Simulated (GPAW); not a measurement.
Planning a run of GPAW 26.7.0 on SbP (buckled honeycomb monolayer). The input:

```python
import json
import numpy as np
from gpaw.mpi import world
from gpaw import GPAW

calc = GPAW('gs.gpw').fixed_density(kpts={'size': (9, 9, 1), 'gamma': True},
    parallel={'domain': 1, 'band': 1},
    txt='nscf.txt')
calc.diagonalize_full_hamiltonian(nbands=250)
calc.write('full.gpw', mode='all')
res = {}
kpts = calc.get_ibz_k_points()
res['kpts'] = kpts
res['eigenvalues'] = [calc.get_eigenvalues(kpt=k) for k in range(len(kpts))]
res['n_electrons'] = calc.get_number_of_electrons()

if world.rank == 0:
    with open('result.json', 'w') as f:
        json.dump(res, f, default=lambda x: x.tolist())
```

```sh
mpirun -n 4 gpaw python run.py
```

The stored states that it reads are on a 9×9×1 mesh. The cell holds 2 atoms: 1 P and 1 Sb. Cell: a = 3.727 Å, b = 3.727 Å, c = 12.300 Å, α = 90.0°, β = 90.0°, γ = 120.0°. Vacuum lies along c.

How long will it take on 4 MPI ranks of Arm Neoverse V1, shared host, and how much memory?

It took 94 s; on shared hardware allow 47 s to 3.1 min. Peak host memory was 3.9 GiB.

[Paths, hosts, dates, memory and timing lines, banners, echoed tables and standing remarks are left out of the program output.]

[Logs are printed without paths, hosts, clocks, repeated set-up lines and the standing remarks that a program may print on its own settings, such as how far it seeks lower states.]

[Runs of the session that timed out or met a known fault of the program may be left out.]

[Hosts, paths, dates, database ids (printed as entryN), source tags and the programs' standing remarks are cut or masked in the printed files.]
